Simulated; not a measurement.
# Stack of 1T-TaSSe under 1T-TaSe2, unshifted in a perpendicular field

What dipole does a perpendicular field induce in the stack of 1T-TaSSe under 1T-TaSe2, unshifted? A positive field points along +c.

Calculated with an electronic-structure code; plane-wave DFT, PBE-D3(BJ), built-in PAW, in the first sound run; inputs show where later runs differ.

## Step 1: Set-up

The cell holds 6 atoms: 3 Se, 2 Ta and 1 S. Its edges and angles: a = 3.438 Å, b = 3.437 Å, c = 51.842 Å, α = 90.0°, β = 90.0°, γ = 120.0°. Regions: layer 1: 1T-TaSSe, 3 atoms (1 Se, 1 Ta and 1 S); layer 2: 1T-TaSe2, 3 atoms (2 Se and 1 Ta). Vacuum lies along c.

Structure file:

```cif
data_structure
_symmetry_space_group_name_H-M 'P 1'
_symmetry_Int_Tables_number 1
_cell_length_a 3.4375
_cell_length_b 3.4375
_cell_length_c 51.8422
_cell_angle_alpha 90.000
_cell_angle_beta 90.000
_cell_angle_gamma 120.000
_cell_volume 530.52
loop_
_atom_site_label
_atom_site_type_symbol
_atom_site_fract_x
_atom_site_fract_y
_atom_site_fract_z
_atom_site_occupancy
Se1 Se 0.66667 0.33333 0.39929 1
Ta2 Ta 0.00000 0.00000 0.43638 1
S3 S 0.33333 0.66667 0.46920 1
Se4 Se 0.66667 0.33333 0.52804 1
Ta5 Ta 0.00000 0.00000 0.56437 1
Se6 Se 0.33333 0.66667 0.60071 1
```

## Step 2: Relaxation

The starting cell is a guess, so the in-plane lattice and the atoms are relaxed first, with the slab cut off from its images along the normal.

input.yaml reads:

```yaml
crystal:
  lattice:
    - [3.4375, 0.0, 0.0]
    - [-1.71875, 2.9769623255, 0.0]
    - [0.0, 0.0, 51.8422255908]
  atoms:
    - { symbol: Se, position: [0.6666666667, 0.3333333333, 0.3992884133] }
    - { symbol: Ta, position: [0.0, 0.0, 0.4363812067], spin: 1.0 }
    - { symbol: S, position: [0.3333333333, 0.6666666667, 0.4692032052] }
    - { symbol: Se, position: [0.6666666667, 0.3333333333, 0.528035556] }
    - { symbol: Ta, position: [0.0, 0.0, 0.5643735714], spin: 1.0 }
    - { symbol: Se, position: [0.3333333333, 0.6666666667, 0.6007115867] }
  periodic: [true, true, false]
magnetization:
  spin_polarized: true
kpoints:
  mp_grid: { grid: [12, 12, 1] }
hamiltonian:
  xc: pbe
  dispersion: d3bj
scf:
  occupations: { method: fermi_dirac, width: 0.05 }
  convergence: { dr2_threshold: 1.0e-09 }
relax:
  f_tol: 0.004
  max_steps: 90
  cell: {}
output:
  write_potential: true
  write_density: true
  volumetric_format: npy
```

Launch:

```
> dft run input.yaml --threads 4 --pin off --max-ram 6144MiB --backend cpu --events-out ev --progress --plain --runs-dir out
```

Numbers of over 12 decimals in the logs are rounded to 6 here.

Output:

```text
Warning: relax.cell: scf.convergence.dr2_threshold = 1e-9 eV is looser than the 1.4358031339e-10 eV advised for a relaxation that steers and ends on the stress (1e-10 eV for each atom of the cell: 6, times the square of relax.cell.stress_2d_tol = 0.05 N/m over 20.4 Å (the atoms' height at the walk's start and 5 Å past either face), 2.446e-2 GPa, over a crystal's default 0.05). What an SCF threshold leaves in a stress goes as its square root, and in the free energy as the threshold itself, and one threshold admits the most on a small cell: [figures from the program's tests cut] Set scf.convergence.dr2_threshold to 1.4358031339e-10 eV or tighter. [rest of the remark cut]
Engine: dft, aarch64-unknown-linux-gnu
Pseudopotentials: kind: paw
Pseudopotential: Se, paw, valence charge 16, recommended cutoff 420 eV (normal), Se.paw
Pseudopotential: Ta, paw, valence charge 13, recommended cutoff 420 eV (normal), Ta.paw
Pseudopotential: S, paw, valence charge 6, recommended cutoff 420 eV (normal), S.paw
Functional definition: PBE
  parameter kappa = 0.804
  parameter beta = 0.066725
  exchange = pbe_x(kappa = kappa, mu = beta*pi^2/3)
  correlation = pbe_c(beta = beta)
Crystal: 6 atoms, lattice volume = 530.517 Å³
Basis set: ecut = 420 eV, 10313 PW (Γ), exchange–correlation on 48×48×720 points (8 copies of the dense FFT grid, shifted against one another)
Bands: 50, of which v1, the nominal top of the filled ones, is band 40 counted from 1 (39 counted from 0)
Symmetry: 6 space group operations
Space group: P3m1 (ITA 156), of the structure as read, at distance tolerance 8.1e-5 Å
Magnetic group: BNS 156.49 (UNI 1279), of the structure as read, at distance tolerance 8.1e-5 Å
k-points: 19 of 144 (time reversal used)
Non-local potential: Se, projectors of the file, l = 0: 2, l = 1: 2, l = 2: 3, l = 3: 1
Non-local potential: Ta, projectors of the file, l = 0: 3, l = 1: 2, l = 2: 2, l = 3: 1
Non-local potential: S, projectors of the file, l = 0: 2, l = 1: 2, l = 2: 2
PAW form: soft (Blöchl's): semilocal exchange-correlation on the pseudo side does not see the compensation charge
PAW one-centre angular grid: Se, 590 points (default); XC on 64 Gauss nodes
PAW one-centre angular grid: Ta, 590 points (default); XC on 64 Gauss nodes
PAW one-centre angular grid: S, 110 points (default); XC on 64 Gauss nodes
Starting moments: Σ|m| = 2 μB on 2 of 6 sites
Initial wavefunctions: pseudopotential atomic-orbital guess
Functional: x = pbe(κ = 0.804, μ = 0.219515), c = pbe(β = 0.066725)
SCF iter   1: F=—  HF=-37180.492713 eV  |F-HF|=—  |Δ(HF+E_count)|=         —  Δρ=1.16e-2 (↑1.16e-2 ↓8.65e-3)  dr2=2.98e0  dr2_m=7.59e-2  M=0.932 μB ∫|m|=1.290 μB  β_m=0.30  ethr=3.10e-3  ⟨swp⟩=14.5  Hψ=10358  notcnv=0  defer=9
Mixer restart at iter 1: flushing history
preconditioner: auto → LDOS  [metal: Δε(μ)=0.012 eV  Ē_g=8.278 eV  σ=0.050 eV  W_gap=0.06  n_scr=32 (ndim 8)  ℏωp=9.4 eV  f_vac=0.724  D(μ)=3.23/eV (n_scr^D=16)]
spin=Collinear: LDOS preconditioning applied to the charge; magnetization (m = ρ↑ − ρ↓) channel mixes plain (no charge-response kernel on spin).
SCF iter   2: F=—  HF=-37179.972702 eV  |F-HF|=—  |Δ(HF+E_count)|=   5.20e-1  Δρ=8.30e-3 (↑8.30e-3 ↓5.78e-3)  dr2=1.29e0  dr2_m=4.66e-2  M=0.837 μB ∫|m|=1.169 μB  β_m=0.56  ethr=3.10e-3  ⟨swp⟩=2.3  Hψ=2738  notcnv=0  defer=84
SCF iter   3: F=—  HF=-37179.854415 eV  |F-HF|=—  |Δ(HF+E_count)|=   1.18e-1  Δρ=2.29e-3 (↑2.29e-3 ↓2.04e-3)  dr2=1.09e-1  dr2_m=9.54e-3  M=0.500 μB ∫|m|=0.802 μB  β_m=0.78  ethr=1.61e-3  ⟨swp⟩=3.8  Hψ=3669  notcnv=0  defer=84
SCF iter   4: F=—  HF=-37179.925130 eV  |F-HF|=—  |Δ(HF+E_count)|=         —  Δρ=2.33e-3 (↑2.33e-3 ↓1.42e-3)  dr2=2.56e-2  dr2_m=1.51e-2  M=0.144 μB ∫|m|=0.303 μB  β_m=0.78  ethr=1.36e-4  ⟨swp⟩=3.1  Hψ=3962  notcnv=0  defer=83
SCF iter   5: F=—  HF=-37179.920660 eV  |F-HF|=—  |Δ(HF+E_count)|=   4.47e-3  Δρ=7.75e-4 (↑6.53e-4 ↓7.75e-4)  dr2=5.95e-4  dr2_m=2.42e-3  M=0.068 μB ∫|m|=0.156 μB  β_m=0.89  ethr=3.20e-5  ⟨swp⟩=3.0  Hψ=3945  notcnv=0  defer=86
SCF iter   6: F=—  HF=-37179.922679 eV  |F-HF|=—  |Δ(HF+E_count)|=   2.02e-3  Δρ=3.27e-4 (↑3.27e-4 ↓2.35e-4)  dr2=1.06e-3  dr2_m=3.02e-4  M=0.023 μB ∫|m|=0.056 μB  β_m=0.86  ethr=7.44e-7  ⟨swp⟩=4.3  Hψ=5135  notcnv=0  defer=86
SCF iter   7: F=—  HF=-37179.922676 eV  |F-HF|=—  |Δ(HF+E_count)|=   2.67e-6  Δρ=9.71e-5 (↑9.71e-5 ↓5.04e-5)  dr2=6.42e-5  dr2_m=2.18e-5  M=0.006 μB ∫|m|=0.016 μB  β_m=0.79  ethr=7.44e-7  ⟨swp⟩=2.9  Hψ=3862  notcnv=0  defer=86
SCF iter   8: F=—  HF=-37179.922691 eV  |F-HF|=—  |Δ(HF+E_count)|=   1.49e-5  Δρ=2.09e-5 (↑1.51e-5 ↓2.09e-5)  dr2=3.72e-6  dr2_m=1.15e-6  M=0.001 μB ∫|m|=0.004 μB  β_m=0.81  ethr=8.02e-8  ⟨swp⟩=3.7  Hψ=4273  notcnv=0  defer=86
SCF iter   9: F=—  HF=-37179.922693 eV  |F-HF|=—  |Δ(HF+E_count)|=   1.63e-6  Δρ=6.53e-6 (↑5.96e-6 ↓6.53e-6)  dr2=1.96e-7  dr2_m=1.70e-7  M=0.000 μB ∫|m|=0.001 μB  β_m=0.86  ethr=4.65e-9  ⟨swp⟩=3.7  Hψ=4180  notcnv=0  defer=86
SCF iter  10: F=—  HF=-37179.922693 eV  |F-HF|=—  |Δ(HF+E_count)|=   3.22e-7  Δρ=2.45e-6 (↑2.45e-6 ↓2.34e-6)  dr2=3.41e-8  dr2_m=2.52e-8  M=-0.000 μB ∫|m|=0.001 μB  β_m=0.91  ethr=2.45e-10  ⟨swp⟩=3.4  Hψ=4170  notcnv=0  defer=86
SCF iter  11: F=—  HF=-37179.922693 eV  |F-HF|=—  |Δ(HF+E_count)|=   3.01e-8  Δρ=1.14e-6 (↑1.14e-6 ↓1.10e-6)  dr2=8.49e-9  dr2_m=5.51e-9  M=-0.000 μB ∫|m|=0.000 μB  β_m=0.95  ethr=4.26e-11  ⟨swp⟩=3.3  Hψ=4159  notcnv=0  defer=86
SCF iter  12: F=—  HF=-37179.922693 eV  |F-HF|=—  |Δ(HF+E_count)|=   8.70e-9  Δρ=4.25e-7 (↑4.25e-7 ↓4.23e-7)  dr2=2.10e-9  dr2_m=6.19e-10  M=-0.000 μB ∫|m|=0.000 μB  β_m=0.88  ethr=1.06e-11  ⟨swp⟩=3.4  Hψ=4186  notcnv=0  defer=86
SCF iter  13: F=-37179.922693 eV  HF=-37179.922693 eV  |F-HF|=8.73e-10  |Δ(HF+E_count)|=   2.43e-9  Δρ=1.39e-7 (↑9.63e-8 ↓1.39e-7)  dr2=2.47e-10  dr2_m=5.52e-11  M=-0.000 μB ∫|m|=0.000 μB  ethr=1.25e-12  ⟨swp⟩=9.7  Hψ=14516  notcnv=0
WARN: the starting moments were not kept: the SCF closed with an absolute magnetisation of 4.2e-5 μB, where they sum to 2 μB in size (2 sites). That is at most 0.1 of that sum. Measured as dr2_m measures the in/out step, that magnetisation stands 1.0e-10 eV from none, at or under the dr2_threshold of 1.0e-9 eV: it is no larger than a step whose dr2_m would equal this threshold. The system may hold no moment; this SCF [...]
SCF 1 converged in 13 iterations: F = -37179.922693 eV  dr2 = 2.47e-10
  greatest PAW one-centre occupation: 1.000 electrons in one spin orbital (limit 2), on the Se atom at site 3 (counted from 0), in its partial waves of l = 2
[...]
relax step   5: F+E_penalty+E_count = -37181.11951390 eV  Δ(F+E_penalty+E_count) = -3.055e-2 eV  max|allowed force component| = 6.502e-2 eV/Å  Δτ_max = 0.1950 Å  P = +0.095 N/m  Ω = 521.863 Å³  energy of the carried Pulay correction = +2.847e-4 eV  fix = [c, alpha, beta]  reactions: c +0.000 N/m  (11 SCF iters, accepted)
[...]
relax step   6: F+E_penalty+E_count = -37181.11995987 eV  Δ(F+E_penalty+E_count) = -4.460e-4 eV  max|allowed force component| = 5.025e-2 eV/Å  Δτ_max = 0.0184 Å  P = +0.279 N/m  Ω = 522.357 Å³  energy of the carried Pulay correction = +2.683e-4 eV  fix = [c, alpha, beta]  reactions: c +0.000 N/m  (8 SCF iters, accepted)
[...]
relax step   7: F+E_penalty+E_count = -37181.12014557 eV  Δ(F+E_penalty+E_count) = -1.857e-4 eV  max|allowed force component| = 5.289e-3 eV/Å  Δτ_max = 0.0024 Å  P = +0.056 N/m  Ω = 522.796 Å³  energy of the carried Pulay correction = +2.538e-4 eV  fix = [c, alpha, beta]  reactions: c +0.000 N/m  (7 SCF iters, accepted)
[...]
relax step   8: F+E_penalty+E_count = -37181.12014682 eV  Δ(F+E_penalty+E_count) = -1.244e-6 eV  max|allowed force component| = 1.142e-3 eV/Å  Δτ_max = 0.0008 Å  P = +0.002 N/m  Ω = 523.063 Å³  energy of the carried Pulay correction = +2.449e-4 eV  fix = [c, alpha, beta]  reactions: c +0.000 N/m  (6 SCF iters, accepted)
Initial wavefunctions: pseudopotential atomic-orbital guess (no wavefunctions were taken with the density)
iter 1 solved again at ethr=4.70e-8 eV; its pass at ethr=3.10e-3 eV (dr2=3.76e-5 eV) is discarded
SCF iter   1: F=—  HF=-37181.119987 eV  |F-HF|=—  |Δ(HF+E_count)|=         —  Δρ=3.98e-6 (↑3.97e-6 ↓3.98e-6)  dr2=4.12e-8  dr2_m=4.95e-11  M=-0.000 μB ∫|m|=0.000 μB  β_m=0.65  ethr=4.70e-8  ⟨swp⟩=6.9  Hψ=20556  notcnv=0
preconditioner: auto → LDOS  [metal: Δε(μ)=0.036 eV  Ē_g=8.726 eV  σ=0.050 eV  W_gap=0.17  n_scr=26 (ndim 8)  ℏωp=9.5 eV  f_vac=0.749  D(μ)=3.48/eV (n_scr^D=18)]
spin=Collinear: LDOS preconditioning applied to the charge; magnetization (m = ρ↑ − ρ↓) channel mixes plain (no charge-response kernel on spin).
SCF iter   2: F=—  HF=-37181.119870 eV  |F-HF|=—  |Δ(HF+E_count)|=   1.16e-4  Δρ=1.44e-6 (↑1.43e-6 ↓1.44e-6)  dr2=5.77e-9  dr2_m=1.82e-11  M=-0.000 μB ∫|m|=0.000 μB  β_m=0.52  ethr=5.16e-11  ⟨swp⟩=4.6  Hψ=5305  notcnv=0
SCF iter   3: F=—  HF=-37181.119870 eV  |F-HF|=—  |Δ(HF+E_count)|=   7.87e-9  Δρ=5.37e-7 (↑5.26e-7 ↓5.37e-7)  dr2=7.03e-10  dr2_m=1.03e-11  M=-0.000 μB ∫|m|=0.000 μB  β_m=0.60  ethr=7.22e-12  ⟨swp⟩=3.7  Hψ=4564  notcnv=0
SCF iter   4: F=-37181.119870 eV  HF=-37181.119870 eV  |F-HF|=1.82e-10  |Δ(HF+E_count)|=   2.89e-9  Δρ=7.06e-8 (↑7.06e-8 ↓6.98e-8)  dr2=1.80e-11  dr2_m=1.93e-12  M=-0.000 μB ∫|m|=0.000 μB  ethr=1.00e-12  ⟨swp⟩=14.9  Hψ=13968  notcnv=0
the starting moments were not kept: the SCF closed with an absolute magnetisation of 8.7e-6 μB, where they sum to 2 μB in size (2 sites). That is at most 0.1 of that sum. Measured as dr2_m measures the in/out step, that magnetisation stands 4.5e-12 eV from none, at or under the dr2_threshold of 1.0e-9 eV: it is no larger than a step whose dr2_m would equal this threshold.
SCF 9 converged in 4 iterations: F = -37181.119870 eV  dr2 = 1.80e-11
relax step   9: F+E_penalty+E_count = -37181.11987039 eV  Δ(F+E_penalty+E_count) = +2.764e-4 eV  max|allowed force component| = 1.099e-3 eV/Å  Δτ_max = 0.0000 Å  P = +0.005 N/m  Ω = 523.063 Å³  fix = [c, alpha, beta]  reactions: c +0.000 N/m  stress off target by 4.66e-3 N/m on what of the cell is left free  SCF on the basis re-selected at this cell (its energy is not comparable with the rows above)  (4 SCF iters)
basis re-selected at this cell: Δ(F+E_penalty+E_count) = +2.764e-4 eV, ΔP = +0.003 N/m vs the last step (what re-selecting the basis moved, of the pressure what is left beyond the Pulay correction that the steps carried, after the strain that the cell walked since its last selection, with what the two solves' SCF thresholds leave and, on support functions, any second-order correction that the steps lacked; it is no m [...]
WARN: The output density's exchange-correlation potential varies sharply where the density is thin. Do not read a vacuum level from v_tot or v_xc, or from such a field of the output density. On a cell that repeats whose density bears no net charge and no dipole along the vacuum's axis use v_es (v_loc + v_h of the components); under efield.dipole_correction with no amplitude use v_es + v_field, which holds any externa [...]
SCF converged after 4 iterations
Magnetization: -0.0000 μB (40.0000 up, 40.0000 down)
Absolute magnetization: 0.0000 μB (∫|ρ↑−ρ↓|, with the PAW one-centre terms)
Spin contamination: 0.0000 ħ² per cell (⟨S²⟩ above its minimum at these occupations)
Per-site moments (μB) at R_I (Å): [(2.297933925541613e-7, 1.073874), (-1.7721752581644976e-6, 1.019560), (1.1943407562495702e-7, 1.019560), (2.3370358672953417e-7, 1.066915), (-2.1126137957937208e-6, 1.066915), (2.1663368341175197e-7, 1.071172)]
Free energy (F): -37181.119870 eV
Harris-Foulkes:  -37181.119870 eV  (|F-HF|=1.82e-10)
Internal energy: -37181.092016 eV  (E = F + TS)
E sigma→0 (E₀):  -37181.105943 eV
Entropy (-TS):   -0.027855 eV (-4.642 meV/atom)
Fermi energy:    -4.697415 eV
--- Per-component energies (eV) ---
  E_band       = -2703.532779
  E_kinetic    = 1196.220840
  E_local      = -522403.149487  (includes V_loc(G=0)·N_el)
  E_nonlocal   = -1730.235759
  E_hartree    = 260299.937672
  E_xc         = -848.358238
  E_vxc        = -792.329013  (∫ρ·V_xc dr)
  E_paw        = -23127.213150  (= ΣΔE_a)
  E_vpaw       = 426.086608  (= ΣTr[D̂ρ^β])
  E_aug_tail   = -0.001437  (compensation charges beyond the density's cutoff)
  E_ewald      = 249433.975418
  E_disp       = -2.267874  (pairwise vdW)
  E_smearing   = -0.027855  (= −TS)
  E_closure    = 0.000000  (closes the sum)
  Σ components = -37181.119870   (vs F -37181.119870, Δ=0.00e0)
--- Forces (eV/Å), atoms counted from 1 ---
  atom   1  Se    -0.00000000     0.00000000    -0.00010435
  atom   2  Ta     0.00000000     0.00000000     0.00094100
  atom   3  S      0.00000000     0.00000000    -0.00109940
  atom   4  Se    -0.00000000    -0.00000000     0.00034755
  atom   5  Ta    -0.00000000    -0.00000000     0.00014192
  atom   6  Se     0.00000000     0.00000000    -0.00022770
  max |Σ_I F_I| component: 9.88e-7 eV/Å
--- 2D stress c σ (N/m, compression-positive) ---
        0.004662       0.000000       0.000000
        0.000000       0.004662       0.000000
        0.000000       0.000000       0.000000
  P = ½ c Tr σ = 0.0047 N/m
--- Band table (eV; the first three rows and the last of 38) ---
  k-point 0 ↑: bands = [... 36 lower, -5.0241, -4.7494, -4.5489, -4.5489, -4.5119, -4.5119, -4.3370, -4.3370, ... 6 higher]
  k-point 1 ↑: bands = [... 36 lower, -5.6114, -5.5021, -5.1331, -4.7023, -4.4076, -4.0341, -3.9885, -3.7503, ... 6 higher]
  k-point 2 ↑: bands = [... 36 lower, -6.2860, -6.0265, -5.6926, -4.8978, -4.6590, -3.7198, -3.4719, -3.2207, ... 6 higher]
  k-point 18 ↓: bands = [... 36 lower, -8.0363, -8.0138, -7.9290, -3.4028, -3.3734, -3.2932, -3.0452, -2.9784, ... 6 higher]
  the weakly bound empty levels are not read free of the cell's end (no_gap_told)
--- Relaxed structure (8 steps of the walk, 8 accepted, 1 SCFs on fresh bases) ---
  F+E_penalty+E_count = -37181.11987039 eV   max|allowed force component| = 1.099e-3 eV/Å   (the final SCF, on the basis selected at the relaxed cell)
  cell:  # Å, volume = 523.0631 Å³
    - [3.413264, -8.969013908310765e-19, 0]
    - [-1.706632, 2.955974, 0]
    - [0, 0, 51.8422255908]
  atoms:
    - { symbol: Se, position: [0.666667, 0.333333, 0.410349] }
    - { symbol: Ta, position: [1.6896221916632412e-17, 0, 0.443163] }
    - { symbol: S, position: [0.333333, 0.666667, 0.471940] }
    - { symbol: Se, position: [0.666667, 0.333333, 0.525098] }
    - { symbol: Ta, position: [-1.7345053396209453e-17, 0, 0.557412] }
    - { symbol: Se, position: [0.333333, 0.666667, 0.590032] }
```

Run time: 3.5 min. Hardware: 4 threads of Arm Neoverse V2, shared host; peak memory 1.4 GiB; 14 min of CPU time.

Step by step:

```tsv
step	energy less that of the first step (eV)	largest force component (eV/Å)	volume (Å³)
1	0.0000	2.5220	530.52
2	-1.0920	0.4276	522.04
3	-1.1628	0.1304	522.26
4	-1.1663	0.1237	522.30
5	-1.1968	0.0650	521.86
6	-1.1973	0.0502	522.36
7	-1.1975	0.0053	522.80
8	-1.1975	0.0011	523.06
9*	-1.1972	0.0011	523.06
```

Relaxation steps marked * repeat the geometry before them on a plane-wave basis chosen anew for their cell, so energy and pressure can jump there.

Forces are held to the 6 operations that the run works with; a distortion that breaks them can't arise in this run.

```tsv
cell as run	before	after	change
a (Å)	3.438	3.413	-0.7 %
b (Å)	3.437	3.413	-0.7 %
```

The atoms that moved most (Å, along periodic axes as changes of fractional coordinates times the final cell, across vacuum about the mean position):

```tsv
atom	dx	dy	dz	length
Se1	0.000	0.000	0.573	0.573
Se6	0.000	0.000	-0.554	0.554
Ta5	0.000	0.000	-0.361	0.361
Ta2	0.000	0.000	0.352	0.352
Se4	0.000	0.000	-0.152	0.152
S3	0.000	0.000	0.142	0.142
```

The relaxed structure:

```cif
data_structure
_symmetry_space_group_name_H-M 'P 1'
_symmetry_Int_Tables_number 1
_cell_length_a 3.4133
_cell_length_b 3.4133
_cell_length_c 51.8422
_cell_angle_alpha 90.000
_cell_angle_beta 90.000
_cell_angle_gamma 120.000
_cell_volume 523.06
loop_
_atom_site_label
_atom_site_type_symbol
_atom_site_fract_x
_atom_site_fract_y
_atom_site_fract_z
_atom_site_occupancy
Se1 Se 0.66667 0.33333 0.41035 1
Ta2 Ta 0.00000 0.00000 0.44316 1
S3 S 0.33333 0.66667 0.47194 1
Se4 Se 0.66667 0.33333 0.52510 1
Ta5 Ta 0.00000 0.00000 0.55741 1
Se6 Se 0.33333 0.66667 0.59003 1
```

This step gave:

| Item | Value |
| --- | --- |
| energy at zero smearing | -37181.1059 eV |

The lattice constant a goes from 3.438 to 3.413 Å.

(Continued in part 2 of 3.)

[Logs are printed without paths, hosts, clocks, repeated set-up lines and the standing remarks that a program may print on its own settings, such as how far it seeks lower states.]

[Hosts, paths, dates, database ids (printed as entryN), source tags and the programs' standing remarks are cut or masked in the printed files.]

[Maps of the electrostatic potential energy from the program leave out the sawtooth potential of an applied field or a dipole correction, so their vacuum need not be flat; planar profiles and work functions include it.]
